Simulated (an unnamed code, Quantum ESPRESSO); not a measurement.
**Quantum ESPRESSO and the unnamed code on the carriers of Cd2SeS (invented, CuAu-ordered zincblende type)**

Aim: do two plane-wave programs agree on the gap, masses and deformation potentials of Cd2SeS (invented, CuAu-ordered zincblende type)?

Main program and level: Quantum ESPRESSO 7.5 and the unnamed code; DFT PBE, scalar-relativistic, plane waves, GBRV ultrasoft pseudopotentials, in the first sound run; inputs show where later runs differ.

## 1. Starting point

It takes space group P-4m2 (No. 115, tetragonal). The conventional cell has a = 4.284 Å, b = 4.284 Å, c = 6.058 Å, α = 90.00°, β = 90.00°, γ = 90.00°. S has 4 Cd at 2.58 Å nearest. Nearest to Se lie 4 Cd at 2.67 Å. Cd has 2 S at 2.58 Å and 2 Se at 2.67 Å nearest. Farther neighbours and most contacts between anions are not listed.

## 2. Ground state, Quantum ESPRESSO

The self-consistent density of the unstrained cell, on which its band runs build.

Input file scf.in:

```
&CONTROL
  calculation = 'scf'
  prefix      = 'x'
  outdir      = './tmp'
  pseudo_dir  = './pseudo'
  tprnfor     = .true.
  tstress     = .true.
/
&SYSTEM
  ibrav       = 0
  nat         = 4
  ntyp        = 3
  ecutwfc     = 40.0
  ecutrho     = 240.0
  occupations = 'fixed'
  nbnd        = 20
/
&ELECTRONS
  conv_thr         = 1.0d-12
  mixing_beta      = 0.7
  electron_maxstep = 100
/
ATOMIC_SPECIES
 S      32.0600  S.upf
 Se     78.9710  Se.upf
 Cd    112.4140  Cd.upf
CELL_PARAMETERS angstrom
     4.284436244    0.000000000    0.000000000
     0.000000000    4.284436244    0.000000000
     0.000000000    0.000000000    6.058350992
ATOMIC_POSITIONS crystal
 S      0.000000000   0.000000000   0.000000000
 Se     0.500000000   0.500000000   0.500000000
 Cd     0.000000000   0.500000000   0.238029078
 Cd     0.500000000   0.000000000   0.761970922
K_POINTS automatic
 6 6 4 0 0 0
```

Command:

```
> OMP_NUM_THREADS=1 mpirun -n 4 pw.x -nk 4 -in scf.in > scf.out
```

The program printed:

```text
Program PWSCF v.7.5

     This program is part of the open-source Quantum ESPRESSO suite
     for quantum simulation of materials; please cite
         "P. Giannozzi et al., J. Phys.:Condens. Matter 21 395502 (2009);
         "P. Giannozzi et al., J. Phys.:Condens. Matter 29 465901 (2017);
         "P. Giannozzi et al., J. Chem. Phys. 152 154105 (2020);
     in publications or presentations arising from this work. More details at

     Message from routine setup:
     using ibrav=0 with symmetry is DISCOURAGED, use correct ibrav instead

     G-vector sticks info
     --------------------
     sticks:   dense  smooth     PW     G-vecs:    dense   smooth      PW
     Sum        1245     845    241                47029    25739    4185

     Using Slab Decomposition

     bravais-lattice index     =            0
     lattice parameter (alat)  =       8.0964  a.u.
     unit-cell volume          =     750.4788 (a.u.)^3
     number of atoms/cell      =            4
     number of atomic types    =            3
     number of electrons       =        36.00
     number of Kohn-Sham states=           20
     kinetic-energy cutoff     =      40.0000  Ry
     charge density cutoff     =     240.0000  Ry
     scf convergence threshold =      1.0E-12
     mixing beta               =       0.7000
     number of iterations used =            8  plain     mixing
     Exchange-correlation= SLA  PW   PBE  PBE
                           (   1   4   3   4   0   0   0)

     celldm(1)=   8.096411  celldm(2)=   0.000000  celldm(3)=   0.000000
     celldm(4)=   0.000000  celldm(5)=   0.000000  celldm(6)=   0.000000

     crystal axes: (cart. coord. in units of alat)
               a(1) = (   1.000000   0.000000   0.000000 )
               a(2) = (   0.000000   1.000000   0.000000 )
               a(3) = (   0.000000   0.000000   1.414037 )

     reciprocal axes: (cart. coord. in units 2 pi/alat)
               b(1) = (  1.000000  0.000000  0.000000 )
               b(2) = (  0.000000  1.000000  0.000000 )
               b(3) = (  0.000000  0.000000  0.707195 )

     PseudoPot. # 1 for S  read from file:
     ./pseudo/S.upf
     Pseudo is Ultrasoft + core correction, Zval =  6.0
     Using radial grid of  907 points,  6 beta functions with:
                l(1) =   0
                l(2) =   0
                l(3) =   1
                l(4) =   1
                l(5) =   2
                l(6) =   2
     Q(r) pseudized with  8 coefficients,  rinner =    1.300   1.300   1.300
                                                       1.300   1.300

     PseudoPot. # 2 for Se read from file:
     ./pseudo/Se.upf
     Pseudo is Ultrasoft + core correction, Zval =  6.0
     Using radial grid of  877 points,  6 beta functions with:
                l(1) =   0
                l(2) =   0
                l(3) =   1
                l(4) =   1
                l(5) =   2
                l(6) =   2
     Q(r) pseudized with  8 coefficients,  rinner =    1.300   1.300   1.300
                                                       1.300   1.300

     PseudoPot. # 3 for Cd read from file:
     ./pseudo/Cd.upf
     Pseudo is Ultrasoft + core correction, Zval = 12.0
     Using radial grid of  889 points,  6 beta functions with:
                l(1) =   0
                l(2) =   0
                l(3) =   1
                l(4) =   1
                l(5) =   2
                l(6) =   2
     Q(r) pseudized with  6 coefficients,  rinner =    1.000   1.000   1.000
                                                       1.000   1.000

     atomic species   valence    mass     pseudopotential
     S                 6.00    32.06000     S ( 1.00)
     Se                6.00    78.97100     Se( 1.00)
     Cd               12.00   112.41400     Cd( 1.00)

      8 Sym. Ops. (no inversion) found

   Cartesian axes

     site n.     atom                  positions (alat units)
         1        S      tau(   1) = (   0.0000000   0.0000000   0.0000000  )
         2        Se     tau(   2) = (   0.5000000   0.5000000   0.7070185  )
         3        Cd     tau(   3) = (   0.0000000   0.5000000   0.3365819  )
         4        Cd     tau(   4) = (   0.5000000   0.0000000   1.0774550  )

     number of k points=    30
                       cart. coord. in units 2pi/alat
        k(    1) = (   0.0000000   0.0000000   0.0000000), wk =   0.0138889
        k(    2) = (   0.0000000   0.0000000   0.1767988), wk =   0.0277778
        k(    3) = (   0.0000000   0.0000000  -0.3535976), wk =   0.0138889
        k(    4) = (   0.0000000   0.1666667   0.0000000), wk =   0.0555556
        k(    5) = (   0.0000000   0.1666667   0.1767988), wk =   0.1111111
        k(    6) = (   0.0000000   0.1666667  -0.3535976), wk =   0.0555556
        k(    7) = (   0.0000000   0.3333333   0.0000000), wk =   0.0555556
        k(    8) = (   0.0000000   0.3333333   0.1767988), wk =   0.1111111
        k(    9) = (   0.0000000   0.3333333  -0.3535976), wk =   0.0555556
        k(   10) = (   0.0000000  -0.5000000   0.0000000), wk =   0.0277778
        k(   11) = (   0.0000000  -0.5000000   0.1767988), wk =   0.0555556
        k(   12) = (   0.0000000  -0.5000000  -0.3535976), wk =   0.0277778
        k(   13) = (   0.1666667   0.1666667   0.0000000), wk =   0.0555556
        k(   14) = (   0.1666667   0.1666667   0.1767988), wk =   0.1111111
        k(   15) = (   0.1666667   0.1666667  -0.3535976), wk =   0.0555556
        k(   16) = (   0.1666667   0.3333333   0.0000000), wk =   0.1111111
[...]
k(   23) = (   0.3333333   0.3333333   0.1767988), wk =   0.1111111
        k(   24) = (   0.3333333   0.3333333  -0.3535976), wk =   0.0555556
        k(   25) = (   0.3333333  -0.5000000   0.0000000), wk =   0.0555556
        k(   26) = (   0.3333333  -0.5000000   0.1767988), wk =   0.1111111
        k(   27) = (   0.3333333  -0.5000000  -0.3535976), wk =   0.0555556
        k(   28) = (  -0.5000000  -0.5000000   0.0000000), wk =   0.0138889
        k(   29) = (  -0.5000000  -0.5000000   0.1767988), wk =   0.0277778
        k(   30) = (  -0.5000000  -0.5000000  -0.3535976), wk =   0.0138889

     Dense  grid:    47029 G-vectors     FFT dimensions: (  40,  40,  60)

     Smooth grid:    25739 G-vectors     FFT dimensions: (  36,  36,  48)

     Check: negative core charge=   -0.000001

     Initial potential from superposition of free atoms

     starting charge      34.9998, renormalised to      36.0000

     negative rho (up, down):  4.405E-02 0.000E+00
     Starting wfcs are   26 randomized atomic wfcs

     per-process dynamical memory:    69.8 Mb

     Self-consistent Calculation

[...]
Davidson diagonalization with overlap
     ethr =  1.32E-09,  avg # of iterations =  2.9

     negative rho (up, down):  4.399E-02 0.000E+00

     total energy              =    -297.33278648 Ry
     estimated scf accuracy    <          5.7E-09 Ry

     iteration # 10     ecut=    40.00 Ry     beta= 0.70
     Davidson diagonalization with overlap
     ethr =  1.59E-11,  avg # of iterations =  9.9

     negative rho (up, down):  4.399E-02 0.000E+00

     total energy              =    -297.33278651 Ry
     estimated scf accuracy    <          1.5E-09 Ry

     iteration # 11     ecut=    40.00 Ry     beta= 0.70
     Davidson diagonalization with overlap
     ethr =  4.09E-12,  avg # of iterations =  2.0

     negative rho (up, down):  4.399E-02 0.000E+00

     total energy              =    -297.33278651 Ry
     estimated scf accuracy    <          7.4E-11 Ry

     iteration # 12     ecut=    40.00 Ry     beta= 0.70
     Davidson diagonalization with overlap
     ethr =  2.05E-13,  avg # of iterations =  5.8

     negative rho (up, down):  4.399E-02 0.000E+00

     total energy              =    -297.33278651 Ry
     estimated scf accuracy    <          1.6E-11 Ry

     iteration # 13     ecut=    40.00 Ry     beta= 0.70
     Davidson diagonalization with overlap
     ethr =  1.00E-13,  avg # of iterations =  2.1

     negative rho (up, down):  4.399E-02 0.000E+00

     End of self-consistent calculation

          k = 0.0000 0.0000 0.0000 (  3227 PWs)   bands (ev):

    -7.3580  -6.8794  -2.7985  -2.7985  -2.7961  -2.6133  -2.5344  -2.5344
    -2.4331  -2.4323  -2.3675  -2.0698   1.0501   3.1116   3.1116   4.8514
     4.8978   4.8978   5.5820   8.2951

          k = 0.0000 0.0000 0.1768 (  3195 PWs)   bands (ev):

    -7.2897  -6.9466  -2.7655  -2.7655  -2.7546  -2.6028  -2.5769  -2.5769
    -2.4457  -2.4239  -2.3759  -2.2355   1.4871   3.3118   3.3118   3.7350
     4.6111   4.6111   6.8112   8.4779

          k = 0.0000 0.0000-0.3536 (  3224 PWs)   bands (ev):

    -7.1544  -7.0809  -2.6976  -2.6976  -2.6544  -2.6544  -2.6524  -2.6247
    -2.4670  -2.4102  -2.4059  -2.3896   2.4635   2.5199   3.6645   3.6645
     4.1779   4.1779   8.1147   8.1595

          k = 0.0000 0.1667 0.0000 (  3194 PWs)   bands (ev):

    -7.2966  -6.8812  -2.7820  -2.7682  -2.7462  -2.6219  -2.5540  -2.5231
    -2.4368  -2.4281  -2.3823  -2.0115   1.0823   2.7141   3.2522   3.7400
     4.5623   4.8332   6.6321   8.6532

          k = 0.0000 0.1667 0.1768 (  3202 PWs)   bands (ev):

    -7.2372  -6.9386  -2.7612  -2.7564  -2.6753  -2.6367  -2.5957  -2.5316
    -2.4378  -2.4261  -2.3837  -2.1602   1.3479   2.8890   3.1806   3.4277
     4.5958   4.6201   7.0611   8.7147

          k = 0.0000 0.1667-0.3536 (  3200 PWs)   bands (ev):

    -7.1228  -7.0510  -2.7191  -2.7025  -2.6927  -2.6640  -2.5454  -2.5366
    -2.4351  -2.4090  -2.3931  -2.3700   1.9646   2.1028   3.7232   3.7593
     4.0722   4.2410   8.0913   8.2153

          k = 0.0000 0.3333 0.0000 (  3200 PWs)   bands (ev):

    -7.1508  -6.9054  -2.7382  -2.7157  -2.6517  -2.6050  -2.5734  -2.4684
    -2.4447  -2.4120  -2.4052  -1.9982   1.1276   2.3022   2.5970   3.6070
     3.8123   4.6286   7.7744   8.9383

          k = 0.0000 0.3333 0.1768 (  3205 PWs)   bands (ev):

    -7.1166  -6.9364  -2.7321  -2.7235  -2.6704  -2.6396  -2.4797  -2.4584
    -2.4282  -2.4137  -2.4010  -2.0606   0.9718   1.8277   3.1099   3.7065
     4.2524   4.5203   7.4595   8.6195

          k = 0.0000 0.3333-0.3536 (  3210 PWs)   bands (ev):

[...]
4.1055   4.3729   7.6722   7.8267

          k = 0.0000-0.5000 0.0000 (  3208 PWs)   bands (ev):

[...]
3.8926   4.4168   8.6111   8.7358

          k = 0.0000-0.5000 0.1768 (  3200 PWs)   bands (ev):

[...]
3.9002   4.4294   7.9569   8.1250

          k = 0.0000-0.5000-0.3536 (  3244 PWs)   bands (ev):

[...]
4.1974   4.4420   7.3607   7.5544

          k = 0.1667 0.1667 0.0000 (  3205 PWs)   bands (ev):

[...]
4.3537   4.3901   7.2876   9.5320

          k = 0.1667 0.1667 0.1768 (  3201 PWs)   bands (ev):

[...]
4.0721   4.5909   7.5598   9.2608

          k = 0.1667 0.1667-0.3536 (  3192 PWs)   bands (ev):

[...]
4.1198   4.3496   8.4015   8.4487

          k = 0.1667 0.3333 0.0000 (  3198 PWs)   bands (ev):

[...]
3.7559   4.1086   8.1923   9.5234

          k = 0.1667 0.3333 0.1768 (  3200 PWs)   bands (ev):

[...]
k = 0.1667 0.3333-0.3536 (  3196 PWs)   bands (ev):

[...]
k = 0.1667-0.5000 0.0000 (  3220 PWs)   bands (ev):

[...]
k = 0.1667-0.5000 0.1768 (  3204 PWs)   bands (ev):

[...]
k = 0.1667-0.5000-0.3536 (  3200 PWs)   bands (ev):

[...]
k = 0.3333 0.3333 0.0000 (  3238 PWs)   bands (ev):

[...]
k = 0.3333 0.3333 0.1768 (  3206 PWs)   bands (ev):

[...]
3.5547   3.6430   8.8189   8.9908

          k = 0.3333 0.3333-0.3536 (  3206 PWs)   bands (ev):

[...]
3.7731   3.7912   9.0360   9.1232

          k = 0.3333-0.5000 0.0000 (  3222 PWs)   bands (ev):

[...]
3.1548   3.3702   8.4619   8.9005

          k = 0.3333-0.5000 0.1768 (  3228 PWs)   bands (ev):

[...]
3.3733   3.4935   8.7386   8.8521

          k = 0.3333-0.5000-0.3536 (  3192 PWs)   bands (ev):

    -6.9397  -6.8786  -2.6606  -2.6478  -2.6276  -2.5941  -2.4607  -2.4587
    -2.4188  -2.4170  -2.0277  -1.9771   1.0256   1.1322   2.6013   2.8477
     3.4124   3.4598   9.2313   9.3967

          k =-0.5000-0.5000 0.0000 (  3176 PWs)   bands (ev):

    -6.9090  -6.8506  -2.6157  -2.6157  -2.5556  -2.5340  -2.5340  -2.5116
    -2.3701  -2.3701  -2.1209  -2.0365   1.0373   1.0373   2.9927   3.1554
     3.1554   3.3010   8.0756   8.4781

          k =-0.5000-0.5000 0.1768 (  3228 PWs)   bands (ev):

    -6.9097  -6.8509  -2.6157  -2.6157  -2.6026  -2.5445  -2.5071  -2.5071
    -2.3880  -2.3880  -2.0412  -1.9804   1.0762   1.0762   2.8574   2.9884
     2.9884   3.0833   8.8451   9.0897

          k =-0.5000-0.5000-0.3536 (  3208 PWs)   bands (ev):

    -6.9103  -6.8512  -2.6394  -2.6157  -2.6157  -2.5721  -2.4621  -2.4621
    -2.4234  -2.4234  -1.9705  -1.9290   1.1205   1.1205   2.7308   2.8252
     2.8252   2.8890   9.8105   9.8105

     highest occupied, lowest unoccupied level (ev):     4.8978    5.5820

!    total energy              =    -297.33278651 Ry
     estimated scf accuracy    <          3.0E-13 Ry

     The total energy is the sum of the following terms:
     one-electron contribution =     -84.46667656 Ry
     hartree contribution      =      68.23696562 Ry
     xc contribution           =    -116.92599636 Ry
     ewald contribution        =    -164.17707921 Ry

     convergence has been achieved in  13 iterations

     negative rho (up, down):  4.399E-02 0.000E+00

     Forces acting on atoms (cartesian axes, Ry/au):

     atom    1 type  1   force =     0.00000000    0.00000000    0.00000000
     atom    2 type  2   force =     0.00000000    0.00000000    0.00000000
     atom    3 type  3   force =     0.00000000    0.00000000    0.00002018
     atom    4 type  3   force =     0.00000000    0.00000000   -0.00002018

     Total force =     0.000029     Total SCF correction =     0.000002

     Computing stress (Cartesian axis) and pressure

     negative rho (up, down):  4.399E-02 0.000E+00
          total   stress  (Ry/bohr**3)                   (kbar)     P=        0.85
   0.00000589  -0.00000000   0.00000000            0.87       -0.00        0.00
  -0.00000000   0.00000589   0.00000000           -0.00        0.87        0.00
   0.00000000   0.00000000   0.00000551            0.00        0.00        0.81

     Writing all to output data dir ./tmp/x.save/ :
     XML data file, charge density, pseudopotentials, collected wavefunctions

   JOB DONE.
```

Wall time 14 s (4 MPI ranks of AMD EPYC 9R14 (Zen 4), shared host); peak memory 0.12 GiB.

Numbers from this step:

```
free energy                  : -4045.4186 eV
energy per atom              : -1011.3547 eV
volume per atom              : 27.80 Å³
pressure                     : 0.085 GPa
gap on the ground-state mesh : 0.6842 eV
```

At this level the gap is 0.68 eV on the k-mesh of the self-consistent run, which can miss the band edges.

[end of part 1 of 6]

[Launcher and loader lines and one remark on files are left out of these logs.]

[Logs are printed without paths, hosts, clocks, repeated set-up lines and the standing remarks that a program may print on its own settings, such as how far it seeks lower states.]

[Hosts, paths, dates, database ids (printed as entryN), source tags and the programs' standing remarks are cut or masked in the printed files.]
